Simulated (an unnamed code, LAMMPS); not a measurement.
# A ladder of settings on amorphous 29Ga2O3-71GeO2 (mol %) (86 atoms), part 2 of 4

One fixed geometry of amorphous 29Ga2O3-71GeO2 (mol %) (86 atoms) is solved on a ladder of settings. A setting counts as converged where the r.m.s. difference of forces stays under 1 % of the r.m.s. force.

unnamed code; Kohn-Sham DFT, PBE, PAW (set soft_2), plane waves.

The cell: 14 Ga, 17 Ge and 55 O. The quench rate of 100 K/ps is many orders above laboratory rates. The network of bonds at the start is that of the classical potential that made the cell. Only the Γ point is sampled in the main run, in a cell whose shortest periodic width is 11 Å.

So far. Step 3 (Plane-wave single point): The r.m.s. force component of 0.86 eV/Å and the pressure of -2.1 GPa set the scale for the differences below.

## Step 4: K-mesh 2×2×2

Large cells are often run on few k-points; this run checks whether the reference had enough.

input.yaml reads:

```yaml
crystal:
  lattice:
    - [10.75796, 0.0, 0.0]
    - [0.0, 10.75796, 0.0]
    - [0.0, 0.0, 10.75796]
  atoms:
    [... the 86 atom lines of step 3 ...]
kpoints:
  mp_grid: { grid: [2, 2, 2] }
hamiltonian:
  xc: pbe
scf:
  occupations: { method: fermi_dirac, width: 0.025 }
output:
  forces: true
  stress: true
  populations: true
  dos:
    method: { smearing: { sigma: 0.15 } }
    de: 0.1
    projected: { site_lists: { Ga: [Ga], Ge: [Ge], O: [O] } }
  eigenvalues: true
```

Started as:

```bash
> dft run input.yaml --threads 4 --pin off --max-ram 8192MiB --backend cpu --events-out ev --progress --plain --runs-dir out
```

Numbers of over 12 decimals in the logs are rounded to 6 here.

The log of the run:

```text
[...]
Crystal: 86 atoms, lattice volume = 1245.059 Å³
Basis set: ecut = 420 eV, 24303 PW (Γ), exchange–correlation on 144×144×144 points (8 copies of the dense FFT grid, shifted against one another)
Bands: 461, of which v1, the nominal top of the filled ones, is band 375 counted from 1 (374 counted from 0)
Symmetry: 1 space group operations
[...]
k-points: 8
[...]
SCF iter   1: F=—  HF=-157176.085401 eV  |F-HF|=—  |Δ(HF+E_count)|=         —  Δρ=2.78e-3  dr2=1.06e-1  ethr=1.77e-3  ⟨swp⟩=6.0  Hψ=13519  notcnv=0  defer=451
[...]
SCF iter   9: F=—  HF=-157176.086202 eV  |F-HF|=—  |Δ(HF+E_count)|=   1.31e-7  Δρ=3.10e-6  dr2=1.36e-7  ethr=1.14e-10  ⟨swp⟩=2.0  Hψ=5923  notcnv=0  defer=645
SCF iter  10: F=-157176.086202 eV  HF=-157176.086202 eV  |F-HF|=2.24e-8  |Δ(HF+E_count)|=   7.65e-9  Δρ=1.33e-6  dr2=2.76e-8  ethr=1.33e-11  ⟨swp⟩=11.4  Hψ=15352  notcnv=0
SCF 1 converged in 10 iterations: F = -157176.086202 eV  dr2 = 2.76e-8
[...]
SCF converged after 10 iterations
Free energy (F): -157176.086202 eV
[...]
Internal energy: -157176.086202 eV  (E = F + TS)
E sigma→0 (E₀):  -157176.086202 eV
Fermi energy:    4.922730 eV
[...]
Σ components = -157176.086202   (vs F -157176.086202, Δ=0.00e0)
--- Forces (eV/Å), atoms counted from 1 ---
  atom   1  Ga     0.89200631    -0.03505508     0.21846172
  atom   2  Ga    -0.23390927     0.35802092     1.09616339
  atom   3  Ga     0.22049344     0.36056166     0.54209500
  atom   4  Ga     0.10950814    -0.86315633     0.18883894
[...]
atom  86  O      0.92118867     0.59313577    -1.26847594
  max |Σ_I F_I| component: 1.57e-5 eV/Å
--- Stress (GPa, compression-positive) ---
       -1.501657       0.325723      -0.502410
        0.325723      -0.719391      -1.002690
       -0.502410      -1.002690      -4.025561
  P = ⅓ Tr σ = -2.0822 GPa (-20.822 kbar)
--- Band table (eV; the first three rows and the last of 8) ---
[...]
--- Löwdin populations: 86 sites ---
  site symbol       q [e]
     0     Ga     11.9207
     1     Ga     11.9063
     2     Ga     11.9246
[...]
85      O      6.7418
  spilling = 0.004296 (of n_electrons = 750.000000)
```

It took 4.7 min on 4 threads of Arm Neoverse V1, shared host; peak memory 5.8 GiB; 18 min of CPU time.

The program notes that it cut back its work space to fit the memory limit.

Forces differ from the reference by 13 meV/Å r.m.s., 1.5 % of their size, over a tolerance of 1 %; the energy by -3.8 meV/atom and the pressure by +0.057 GPa. It took 4.7 min and 10 cycles; the reference's time can't be set against it, since the two runs asked for unlike analyses. This is the tighter run, so the reference isn't converged in this setting (nor is this run shown to be).

## Step 5: Functional HSE06

HSE06 mixes in a quarter of exact exchange at short range, which counters self-interaction, at a higher cost.

This step: Kohn-Sham DFT, HSE06, PAW (set soft_2), plane waves (unnamed code).

Edit input.yaml of step 4 so:

```diff
@@ -8,5 +8,5 @@
 kpoints:
-  mp_grid: { grid: [2, 2, 2] }
+  mp_grid: { grid: [1, 1, 1] }
 hamiltonian:
-  xc: pbe
+  xc: hse06
 scf:
@@ -16,3 +16,3 @@
   stress: true
-  populations: true
+  populations: intrinsic
   dos:
```

The log of the run:

```text
Warning: output.stress: scf.convergence.dr2_threshold = 1e-7 eV (the SCF's general default) is looser than the 1.6e-9 eV advised for a printed stress (1e-10 eV for each atom of the cell: 86, of which 16 are counted). What an SCF threshold leaves in a stress goes as its square root, and in the free energy as the threshold itself, and one threshold admits the most on a small cell: [...]
Warning: output.stress: scf.exx.energy_threshold = 1e-6 eV is looser than the 1.6e-7 eV advised for a stress under a hybrid functional (1e-8 eV for each atom of the cell: 86, of which 16 are counted). Every SCF of the exchange loop can meet its threshold on dr2 while the loop round them stops early: [...]
exact exchange: scf.exx.singularity resolves to wigner_seitz, which cuts the screened interaction at the faces of the exchange supercell's Wigner-Seitz cell, so that each pair interacts once, at the shortest of its separations (the periodic images that this leaves out come, [...]
[...]
Crystal: 86 atoms, lattice volume = 1245.059 Å³
Basis set: ecut = 420 eV, 24303 PW (Γ), exchange–correlation on 144×144×144 points (8 copies of the dense FFT grid, shifted against one another)
Bands: 461, of which v1, the nominal top of the filled ones, is band 375 counted from 1 (374 counted from 0)
Symmetry: 1 space group operations
[...]
k-points: 1
[...]
SCF iter   1: F=—  HF=-157175.906957 eV  |F-HF|=—  |Δ(HF+E_count)|=         —  Δρ=3.03e-3  dr2=1.15e-1  ethr=1.77e-3  ⟨swp⟩=20.0  Hψ=2225  notcnv=1
[...]
SCF iter   5: F=—  HF=-157175.926320 eV  |F-HF|=—  |Δ(HF+E_count)|=   5.92e-4  Δρ=1.45e-4  dr2=1.72e-4  ethr=1.56e-7  ⟨swp⟩=6.0  Hψ=1046  notcnv=0  defer=5
SCF iter   6: F=-157175.926408 eV  HF=-157175.926397 eV  |F-HF|=1.06e-5  |Δ(HF+E_count)|=   7.72e-5  Δρ=5.11e-5  dr2=1.74e-5  ethr=2.30e-8  ⟨swp⟩=4.0  Hψ=1015  notcnv=0  defer=6
SCF 1 stopped early in 6 iterations: F = -157175.926408 eV  dr2 = 1.74e-5
[...]
Exchange kernel: α = 0.2500, screened, ω = 0.2079 Å⁻¹, Wigner–Seitz truncation, v(0) = 939.0010 eV·Å³, q-mesh 1×1×1, nearest image of the exchange supercell L = 10.76 Å, pair-density grid 54×54×54, without the augmentation charges, whose exchange is taken in its separable form (sized by the pseudopotential files, [...]
Frozen-core exchange: fock
SCF iter   1: F=—  HF=-157188.131283 eV  |F-HF|=—  |Δ(HF+E_count)|=         —  Δρ=1.35e-2  dr2=1.22e0  ethr=2.32e-8  ⟨swp⟩=20.0  Hψ=3026  notcnv=5
[...]
SCF iter   6: F=—  HF=-157187.988034 eV  |F-HF|=—  |Δ(HF+E_count)|=   1.60e-3  Δρ=3.53e-4  dr2=1.75e-3  ethr=2.32e-8  ⟨swp⟩=5.0  Hψ=1541  notcnv=0
SCF iter   7: F=-157187.987577 eV  HF=-157187.987629 eV  |F-HF|=5.19e-5  |Δ(HF+E_count)|=   4.05e-4  Δρ=6.87e-5  dr2=8.93e-5  ethr=2.32e-8  ⟨swp⟩=4.0  Hψ=1176  notcnv=0
SCF 2 stopped early in 7 iterations: F = -157187.987577 eV  dr2 = 8.93e-5
  Residual-converged pass: ⟨swp⟩=4.0  Hψ=1247  notcnv=0  max |occ|·‖R‖ = 5.1e-6 eV (tolerance 6.7e-6 eV)  dr2=8.90e-5  dr2_onsite=2.26e-6  max |Δocc| = 0.0e0
hybrid outer 1: dexx = +4.331e-1 eV, tail = 1.52e-3 eV
[...]
Frozen-core exchange: fock
SCF iter   1: F=—  HF=-157187.982808 eV  |F-HF|=—  |Δ(HF+E_count)|=         —  Δρ=7.66e-5  dr2=5.26e-5  ethr=1.01e-6  ⟨swp⟩=13.0  Hψ=1116  notcnv=0
[...]
SCF iter   6: F=—  HF=-157187.982851 eV  |F-HF|=—  |Δ(HF+E_count)|=   4.17e-8  Δρ=2.21e-6  dr2=6.82e-8  ethr=3.08e-11  ⟨swp⟩=7.0  Hψ=1141  notcnv=0  defer=12
SCF iter   7: F=-157187.982851 eV  HF=-157187.982851 eV  |F-HF|=3.17e-9  |Δ(HF+E_count)|=   1.62e-8  Δρ=5.49e-7  dr2=4.48e-9  ethr=8.47e-12  ⟨swp⟩=6.0  Hψ=953  notcnv=0  defer=8
SCF 3 converged in 7 iterations: F = -157187.982851 eV  dr2 = 4.48e-9
[...]
hybrid outer 2: dexx = +1.965e-5 eV, tail = 2.52e-7 eV, Δε = 3.78e-3 eV (about 6.63e-5 eV left of the loop's levels), ΔF = 6.58e-3 eV/Å (tail 5.45e-4)
[...]
Frozen-core exchange: fock
SCF iter   1: F=—  HF=-157187.982848 eV  |F-HF|=—  |Δ(HF+E_count)|=         —  Δρ=1.62e-6  dr2=2.58e-8  ethr=1.68e-10  ⟨swp⟩=20.0  Hψ=1534  notcnv=7
[...]
SCF iter   2: F=-157187.982848 eV  HF=-157187.982848 eV  |F-HF|=4.66e-10  |Δ(HF+E_count)|=   5.68e-9  Δρ=3.78e-7  dr2=2.37e-9  ethr=3.07e-12  ⟨swp⟩=4.0  Hψ=1149  notcnv=0  defer=1
SCF 4 converged in 2 iterations: F = -157187.982848 eV  dr2 = 2.37e-9
[...]
hybrid SCF converged: 3 outer / 16 inner (+6 warm-up), last move |dexx| = 9.73e-9 eV, tail = 5.20e-9 eV
Stability not checked: this state was not tested for a lower state beside it, because the functional holds exact exchange (a hybrid, or Hartree-Fock), whose exchange loop this test does not read (fock_operator; see scf.lower_state_search)
Free energy (F): -157187.982848 eV
Frozen-core exchange: fock
[...]
Internal energy: -157187.982848 eV  (E = F + TS)
E sigma→0 (E₀):  -157187.982848 eV
Fermi energy:    4.528639 eV
[...]
Σ components = -157187.982848   (vs F -157187.982848, Δ=0.00e0)
--- Forces (eV/Å), atoms counted from 1 ---
  atom   1  Ga     0.93276777    -0.08647955     0.28137470
  atom   2  Ga    -0.17079259     0.49229487     1.13212088
  atom   3  Ga     0.27005263     0.53808639     0.51309035
  atom   4  Ga     0.31155485    -0.75642555     0.27758160
[...]
atom  86  O      0.76315668     0.52711368    -0.70516012
  max |Σ_I F_I| component: 3.62e-4 eV/Å
--- Stress (GPa, compression-positive) ---
       -7.822599       0.339052      -0.513078
        0.339051      -6.973812      -1.204132
       -0.513078      -1.204132     -10.829657
  P = ⅓ Tr σ = -8.5420 GPa (-85.420 kbar)
--- Band table (eV) ---
[...]
--- intrinsic populations: 86 sites ---
  site symbol       q [e]
     0     Ga     11.8272
     1     Ga     11.8242
     2     Ga     11.8249
[...]
85      O      6.8518
  spilling = 0.000000 (of n_electrons = 750.000000)
```

It took 8.4 min on 4 threads; peak memory 4.6 GiB; 32 min of CPU time.

The program notes that the exchange threshold is loose for the stress and the SCF threshold is loose for the stress.

Forces differ from the reference by 186 meV/Å r.m.s., 22 % of their size; the pressure by -6.4 GPa and the gap by +1.7 eV. It took 8.4 min and 22 cycles; the reference's time can't be set against it, since the two runs asked for unlike analyses.

Numbers from this run:

```yaml
free_energy: -157187.9828 eV
free_energy_per_atom: -1827.7672 eV/atom
scf_cycles: 22
pressure: -8.542 GPa
r_m_s_force_component: 0.8003 eV/Å
longest_force: 3.173 eV/Å
fermi_energy: 4.529 eV
spacing_of_highest_filled_and_lowest_empty_level: 2.691 eV
```

Length of the force by element and coordination:

```csv
element,coordination,atoms,mean length of the force (eV/Å),spread,least,most
Ga,all,14,1.10,0.439,0.498,1.99
Ga,4,3,1.18,0.144,0.978,1.31
Ga,5,8,1.24,0.472,0.517,1.99
Ga,6,3,0.657,0.168,0.498,0.889
Ge,all,17,1.26,0.437,0.497,1.85
Ge,4,14,1.34,0.415,0.662,1.85
Ge,5,3,0.893,0.339,0.497,1.33
O,all,55,1.31,0.622,0.293,3.17
O,2,26,1.04,0.450,0.293,2.09
O,3,27,1.53,0.640,0.411,3.17
O,4,2,1.82,0.760,1.06,2.58
```

Intrinsic-atomic-orbital charges by element and coordination:

```csv
element,coordination,atoms,mean charge (e),spread,least,most
Ga,all,14,1.14,0.0289,1.09,1.18
Ga,4,3,1.16,0.0192,1.13,1.18
Ga,5,8,1.14,0.0219,1.10,1.18
Ga,6,3,1.10,0.0133,1.09,1.12
Ge,all,17,1.68,0.0253,1.64,1.72
Ge,4,14,1.69,0.0185,1.65,1.72
Ge,5,3,1.64,0.0059,1.64,1.65
O,all,55,-0.810,0.043,-0.877,-0.715
O,2,26,-0.849,0.0164,-0.877,-0.816
O,3,27,-0.779,0.0245,-0.822,-0.729
O,4,2,-0.731,0.0161,-0.747,-0.715
```

States in the cell by windows of 1 eV, zero at the Fermi level; the larger projections on atomic orbitals stand beside the total:

```csv
from (eV),to (eV),total,O p,Ge p,Ga s
-10,-9,9.3,5.6,0.5,0.5
-9,-8,16.0,10.2,1.0,2.1
-8,-7,21.8,15.0,2.3,2.5
-7,-6,34.1,25.0,4.4,1.3
-6,-5,35.2,27.7,2.8,0.5
-5,-4,47.8,41.1,2.1,0.3
-4,-3,64.2,59.6,1.1,0.2
-3,-2,65.2,62.6,0.5,0.1
-2,-1,22.5,21.8,0.2,0.0
-1,1,0.0,0.0,0.0,0.0
1,2,2.0,0.1,0.0,0.7
2,3,0.2,0.0,0.0,0.0
3,4,10.9,2.3,0.9,2.9
4,5,15.8,3.4,1.5,4.4
```

Between -26 and -10 eV lie 264 more states.

The stored curve holds about 580 of the 750 electrons; the rest, give or take the few that broadening carries across the Fermi level, lie in deeper levels below its range.

The levels nearest the highest filled one (over half full), pooled over k-points and spins:

```csv
level less the highest filled one (eV),occupation
-0.402,2
-0.385,2
-0.355,2
-0.260,2
-0.0563,2
0,2
2.69,0
4.48,0
4.63,0
4.79,0
5.00,0
5.18,0
```

## Step 6: Dispersion D3(BJ)+ATM

Semilocal functionals miss long-range dispersion, so a term for it is added. Such a term doesn't depend on the density, so the levels stay.

This step: Kohn-Sham DFT, PBE+D3(BJ) with three-body term, PAW (set soft_2), plane waves (unnamed code).

Edit input.yaml of step 5 so:

```diff
@@ -10,3 +10,4 @@
 hamiltonian:
-  xc: hse06
+  xc: pbe
+  dispersion: d3bjatm
 scf:
@@ -16,3 +17,3 @@
   stress: true
-  populations: intrinsic
+  populations: true
   dos:
```

The log of the run:

```text
[...]
Crystal: 86 atoms, lattice volume = 1245.059 Å³
Basis set: ecut = 420 eV, 24303 PW (Γ), exchange–correlation on 144×144×144 points (8 copies of the dense FFT grid, shifted against one another)
Bands: 461, of which v1, the nominal top of the filled ones, is band 375 counted from 1 (374 counted from 0)
Symmetry: 1 space group operations
[...]
k-points: 1
[...]
SCF iter   1: F=—  HF=-157187.114005 eV  |F-HF|=—  |Δ(HF+E_count)|=         —  Δρ=2.89e-3  dr2=1.08e-1  ethr=1.77e-3  ⟨swp⟩=6.0  Hψ=1683  notcnv=0  defer=65
[...]
SCF iter   9: F=—  HF=-157187.114739 eV  |F-HF|=—  |Δ(HF+E_count)|=   8.51e-8  Δρ=3.22e-6  dr2=1.49e-7  ethr=1.10e-10  ⟨swp⟩=2.0  Hψ=734  notcnv=0  defer=77
SCF iter  10: F=-157187.114739 eV  HF=-157187.114739 eV  |F-HF|=3.98e-8  |Δ(HF+E_count)|=   3.71e-8  Δρ=1.46e-6  dr2=3.24e-8  ethr=1.33e-11  ⟨swp⟩=11.0  Hψ=1949  notcnv=0
SCF 1 converged in 10 iterations: F = -157187.114739 eV  dr2 = 3.24e-8
[...]
SCF converged after 10 iterations
Free energy (F): -157187.114739 eV
[...]
Internal energy: -157187.114739 eV  (E = F + TS)
E sigma→0 (E₀):  -157187.114739 eV
Fermi energy:    4.901670 eV
[...]
Σ components = -157187.114739   (vs F -157187.114739, Δ=0.00e0)
--- Forces (eV/Å), atoms counted from 1 ---
  atom   1  Ga     0.86344739    -0.02364809     0.25254051
  atom   2  Ga    -0.20112028     0.34257215     1.08229498
  atom   3  Ga     0.20402796     0.37601596     0.51701552
  atom   4  Ga     0.11854823    -0.84467134     0.20100365
[...]
atom  86  O      0.91955997     0.58788509    -1.26255518
  max |Σ_I F_I| component: 1.70e-5 eV/Å
--- Stress (GPa, compression-positive) ---
       -3.006173       0.334894      -0.499389
        0.334894      -2.222029      -1.017856
       -0.499389      -1.017856      -5.555551
  P = ⅓ Tr σ = -3.5946 GPa (-35.946 kbar)
--- Band table (eV) ---
[...]
--- Löwdin populations: 86 sites ---
  site symbol       q [e]
     0     Ga     11.9188
     1     Ga     11.9036
     2     Ga     11.9227
[...]
85      O      6.7427
  spilling = 0.004302 (of n_electrons = 750.000000)
```

Elapsed: 28 s, on 4 threads; peak memory 1.8 GiB; 1.8 min of CPU time.

Forces differ from the reference by 9.2 meV/Å r.m.s., 1.1 % of their size; the pressure by -1.5 GPa.

## Step 7: Cutoff 300 eV

A lower cutoff means fewer plane waves; the question is what that does to the forces. It goes from 420 to 300 eV.

This step: Kohn-Sham DFT, PBE, PAW (set soft_2), plane waves (unnamed code).

input.yaml, the sections that differ from step 6:

```yaml
hamiltonian:
  xc: pbe
output:
  forces: true
  stress: true
  populations: intrinsic
  dos:
    method: { smearing: { sigma: 0.08 } }
    de: 0.1
    projected: { site_lists: { Ga: [Ga], Ge: [Ge], O: [O] } }
  eigenvalues: true
basis:
  ecutwfc: "300 eV"
# crystal, kpoints, scf: as in step 6
```

The log of the run:

```text
Warning: basis.ecutwfc = 300 eV is below the records' recommended 420 eV, and the density's cutoff is lower with it unless basis.ecutrho_ratio is high enough to keep the records' density cutoff: compare with a run at a higher cutoff
[...]
Crystal: 86 atoms, lattice volume = 1245.059 Å³
Basis set: ecut = 300 eV, 14771 PW (Γ), exchange–correlation on 128×128×128 points (8 copies of the dense FFT grid, shifted against one another)
Bands: 461, of which v1, the nominal top of the filled ones, is band 375 counted from 1 (374 counted from 0)
Symmetry: 1 space group operations
[...]
k-points: 1
[...]
SCF iter   1: F=—  HF=-157148.200306 eV  |F-HF|=—  |Δ(HF+E_count)|=         —  Δρ=1.71e-2  dr2=9.94e-1  ethr=1.77e-3  ⟨swp⟩=6.0  Hψ=1672  notcnv=0  defer=77
[...]
SCF iter   9: F=-157148.056485 eV  HF=-157148.056485 eV  |F-HF|=3.67e-9  |Δ(HF+E_count)|=   3.12e-7  Δρ=2.38e-6  dr2=7.15e-8  ethr=1.33e-11  ⟨swp⟩=12.0  Hψ=2055  notcnv=0
SCF 1 converged in 9 iterations: F = -157148.056485 eV  dr2 = 7.15e-8
[...]
SCF converged after 9 iterations
Free energy (F): -157148.056485 eV
[...]
Internal energy: -157148.056485 eV  (E = F + TS)
E sigma→0 (E₀):  -157148.056485 eV
Fermi energy:    4.878601 eV
[...]
--- Forces (eV/Å), atoms counted from 1 ---
  atom   1  Ga     0.78172167    -0.08189145     0.24352920
  atom   2  Ga    -0.18393188     0.40656445     1.03147834
  atom   3  Ga     0.19420514     0.32402738     0.48253011
  atom   4  Ga     0.12078673    -0.85802961     0.19307497
  atom   5  Ga    -1.05520540    -0.44528113    -0.12336934
  atom   6  Ga     0.45412931     0.88923694    -0.43449795
  atom   7  Ga     0.67880786     0.29852972    -0.20301216
  atom   8  Ga    -0.04510388     0.36193485    -0.11674791
  atom   9  Ga     0.52360894     0.80101100    -1.07391489
  atom  10  Ga     0.04930754     0.43981913    -0.58148614
  atom  11  Ga     0.24505954     0.52980451     0.56774033
  atom  12  Ga    -1.36051519     0.29987804    -0.45003494
  atom  13  Ga    -0.72359652     1.25675787    -0.92152115
  atom  14  Ga    -0.28820062    -0.20762406     0.34632291
[...]
atom  85  O     -1.53105388    -1.41486481     1.00122191
  atom  86  O      0.90508270     0.61711236    -1.41098122
  max |Σ_I F_I| component: 6.86e-5 eV/Å
--- Stress (GPa, compression-positive) ---
       -1.124217       0.423128      -0.581642
        0.423128      -0.279190      -1.069471
       -0.581642      -1.069471      -3.623432
  P = ⅓ Tr σ = -1.6756 GPa (-16.756 kbar)
--- Band table (eV) ---
[...]
--- intrinsic populations: 86 sites ---
  site symbol       q [e]
     0     Ga     11.9189
     1     Ga     11.9074
     2     Ga     11.9222
[...]
85      O      6.8079
  spilling = 0.000000 (of n_electrons = 750.000000)
```

Elapsed: 17 s, on 4 threads; peak memory 1.3 GiB.

The program notes that the cutoff lies under the one recommended for these potentials.

Forces differ from the reference by 79 meV/Å r.m.s., 9.2 % of their size, far over a tolerance of 1 %; the energy by +322 meV/atom, the pressure by +0.46 GPa and the gap by -0.043 eV. The setting is coarser than the default on purpose.

(Part 2 of 4 ends here.)

[Logs are printed without paths, hosts, clocks, repeated set-up lines and the standing remarks that a program may print on its own settings, such as how far it seeks lower states.]

[Hosts, paths, dates, database ids (printed as entryN), source tags and the programs' standing remarks are cut or masked in the printed files.]
